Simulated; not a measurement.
# Calculated records

**Angle-resolved view of BN on PtSe2**

The cell holds 30 atoms: 9 N, 9 B, 8 Se and 4 Pt. Cell: a = 7.477 Å, b = 7.477 Å, c = 19.881 Å, α = 90.0°, β = 90.0°, γ = 120.0°. It derives from BN and PtSe2. How the cell was made: stack; lower: PtSe2; upper: BN; cells lower: 4; cells upper: 9; strain percent: 0.38.; then relaxed. Regions: upper, 18 atoms (9 N and 9 B); lower, 12 atoms (8 Se and 4 Pt). Vacuum lies along c.

```yaml
method: DFT, PBE, plane-wave PAW, default files, scalar-relativistic
program: unnamed code
settings_of_one_run: cutoff 420 eV, 6×6×1 k-mesh, Fermi-Dirac occupations, smearing width 0.02 eV, photon energies (21.2, 40.8, 100, 1486.7, 5414.7) eV, gaussian fwhm 0.35 eV, lorentzian fwhm at zero 0.1 eV, lorentzian slope 0.03 eV per eV, sample temperature 300 K, light linear, analyser angle 10 deg from the beam (unpolarised) or the polarisation (linear), emission gaussian fwhm 0.3 eV, DOS method Gaussian, spectral half width 0.2 eV, supercell matrix ([3, 0, 0], [0, 3, 0], [0, 0, 1]), primitive lattice ([2.492186, 0.0, 0.0], [-1.246093, 2.158297, 0.0], [0.0, 0.0, 19.881]) Å, paw, dipole on
cost: 3 runs, 6.1 min in all on 8 threads of Arm Neoverse V2, shared host (the runs of this entry)
notes: The program’s warnings: gradients without spin orbit, structure snapped to symmetry and xc potential rough in thin density. Spin–orbit coupling is left out, which matters for the heavy atoms here. Semilocal Kohn–Sham gaps are too small.
least_gap_of_the_main_run_on_its_meshes_and_path: 1.39 eV
ionisation_potential_upper_and_lower_face: 5.45 and 5.71 eV
strongest_listed_peak_within_13_ev_of_the_zero_at_1486p7_ev: 2.2 eV binding, mostly Pt 5d
strongest_listed_peak_within_13_ev_of_the_zero_at_21p2_ev: 4.7 eV binding, led by N 2p
pt_5d_centre_of_the_filled_part: -3.41 eV (8.7 states an atom)
```

BN on PtSe2 has a gap of 1.39 eV. At 21.2 eV the valence spectrum has its highest listed peaks within 10.8 eV at 1.3 eV (mixed, N 2p leading), 2.2 eV (mixed, N 2p leading), 3.5 eV (mixed, N 2p leading), 4.7 eV (mixed, N 2p leading) and 8.5 eV (N 2p).

[Logs are printed without paths, hosts, clocks, repeated set-up lines and the standing remarks that a program may print on its own settings, such as how far it seeks lower states.]

[Hosts, paths, dates, database ids (printed as entryN), source tags and the programs' standing remarks are cut or masked in the printed files.]

[Maps of the electrostatic potential energy from the program leave out the sawtooth potential of an applied field or a dipole correction, so their vacuum need not be flat; work functions include it.]
